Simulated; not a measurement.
# MgBr2 in SnS2: predicting the transmission of electrons through a thicker layer

How it was computed: unnamed code, plane waves with PAW datasets, PBE. A layer of MgBr2 (1T layers) is set into SnS2 (1T layers), which serves as both leads, on a net of side 3.68 Å (strains of 0.0 % for the lead and −3.9 % for the layer, against typed lattice constants near PBE's), with spacings from relaxations of each crystal under D3(BJ); the joins are as laid, not relaxed. T is the transmission of one spin for electrons 0.15 eV into the lead's conduction band (from the first grid energy with a channel), at the zone centre across the current, summed over the channels open there; d is the cell's length less the lead's stretch. The conduction offset, layer less lead, is +2.69 eV between the band edges, whatever their valley.

Runs in hand:

```
   stack (planes)  d (Å)        T
SnS2 12 / MgBr2 3   6.19   0.0866
SnS2 12 / MgBr2 6  12.60  2.29e−3
```

**Question.** A further stack, SnS2 12 / MgBr2 9, has d = 19.00 Å. Fit T ∝ exp(−βd) to the rows shown and predict its T.

**Worked fit.** Through two points, β = ln(0.0866 / 2.29e−3) / (12.60 − 6.19) = 3.63 / 6.41 = 0.567 Å⁻¹. From the last point shown, T = 2.29e−3 × exp(−0.567 × 6.40) = 6.08e−5.

What the calculation gave: The run gave T = 5.93e−5. The prediction is 1.03 times that, a miss under 10 %.

**Limits.** The energy is tied to a grid of 0.06 eV, and to each cell's own Fermi level, so its depth in the band drifts by up to a step between stacks, which bends ln T. Semilocal functionals make gaps too small, often by an eV or more, which enters masses, offsets and β. No spin-orbit coupling. Series are chosen for lead steps under 40 meV (30 for wells), a barrier that blocks and a steady trend in the rows shown; the data set holds 236 series of this kind, and not all pass.

Measured cost of this study's runs, whether or not they are used above, all on 4 threads of AMD EPYC 9R45 (Zen 5), shared host:

| run | level | formula | atoms | k-mesh | cutoff | runs | wall time |
| --- | --- | --- | --- | --- | --- | --- | --- |
| cell relaxation | PBE+D3(BJ) | SnS2 | 3 | 8×8×4 | 420 eV | 1 | 1.4 s |
| SCF and bands | PBE | SnS2 | 3 | 8×8×4 | 420 eV | 1 | 1.2 s |
| cell relaxation | PBE+D3(BJ) | MgBr2 | 3 | 8×8×4 | 420 eV | 1 | 1.6 s |
| SCF and bands | PBE | MgBr2 | 3 | 8×8×4 | 420 eV | 1 | 0.84 s |
| SCF and transmission | PBE | MgSn4S8Br2 | 15 | 8×8×1 | 420 eV | 1 | 4.4 s |
| SCF and transmission | PBE | MgSn2S4Br2 | 18 | 8×8×1 | 420 eV | 1 | 5.9 s |
| SCF, transmission and DOS | PBE | Mg3Sn4S8Br6 | 21 | 8×8×1 | 420 eV | 2 | 7.7 to 8 s each |
| align-bands (post-processing) | PBE | Mg3Sn4S8Br6 | 21 | – | – | 1 | 0.06 s |
| relaxation of atoms | PBE+D3(BJ) | Mg3Sn4S8Br6 | 21 | 8×8×1 | 420 eV | 1 | 5.1 s |

[Logs are printed without paths, hosts, clocks, repeated set-up lines and the standing remarks that a program may print on its own settings, such as how far it seeks lower states.]
